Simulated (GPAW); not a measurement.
# Calculated records

```
! title: Se K ELNES/XANES of zinc-blende (ZnSe)₁₋ₓ(BeSe)ₓ at x = 0.875 from DFT
! method: X-ray absorption from dipole matrix elements to empty bands, plane-wave PAW LDA (and 2 further levels or steps)
! program: GPAW 26.7.0
! settings of one run: absorber element Se, edge K, core hole XCH, cutoff 400 eV, 3×3×3 k-mesh, smearing width 0.04 eV, charge keyword -1 e, hole distance 7.361 Å, k mesh spectrum 4×4×4, empty bands 145, core width tabulated 2.33 eV
! cost: 6 runs, 8.1 min in all on 4 MPI ranks of AMD EPYC 7R13 (Zen 3), shared host (the runs of this entry)
! absorber and edge: Se K, atom 2 of the ground-state input (counted from 1)
! surroundings: 4 Be at 2.25 Å (tetrahedral)
! highest intensity below 24 eV: 3.8 eV above the zero, height 1.80
CELL_PARAMETERS angstrom
0.00000 5.20512 5.20512
5.20512 0.00000 5.20512
5.20512 5.20512 0.00000
ATOMIC_POSITIONS crystal
Be 0.00093 0.99886 0.00068
Se 0.12525 0.12549 0.12480
Be 0.00130 0.99914 0.49964
Se 0.13219 0.10512 0.63171
Be 0.99812 0.50074 0.00033
Se 0.13004 0.63022 0.10769
Zn 0.00037 0.49788 0.50063
Se 0.13022 0.63047 0.63150
Be 0.50008 0.00043 0.00024
Se 0.62569 0.12564 0.12466
Be 0.50087 0.00027 0.49967
Se 0.62586 0.12501 0.62528
Be 0.49877 0.50085 0.99949
Se 0.62330 0.62569 0.12568
Be 0.49904 0.50037 0.50084
Se 0.60711 0.63131 0.63049
```

[Logs are printed without paths, hosts, clocks, repeated set-up lines and the standing remarks that a program may print on its own settings, such as how far it seeks lower states.]

[Hosts, paths, dates, database ids (printed as entryN), source tags and the programs' standing remarks are cut or masked in the printed files.]

[Lists of maxima count a maximum above −3 eV only where it reaches 4 % of the highest in the window and stands out from its surroundings by 2 % of it (1.5 % where it reaches 55 %); shoulders and weaker maxima are passed over, and of the rest the first, up to two pre-edge ones and the few strongest are named.]
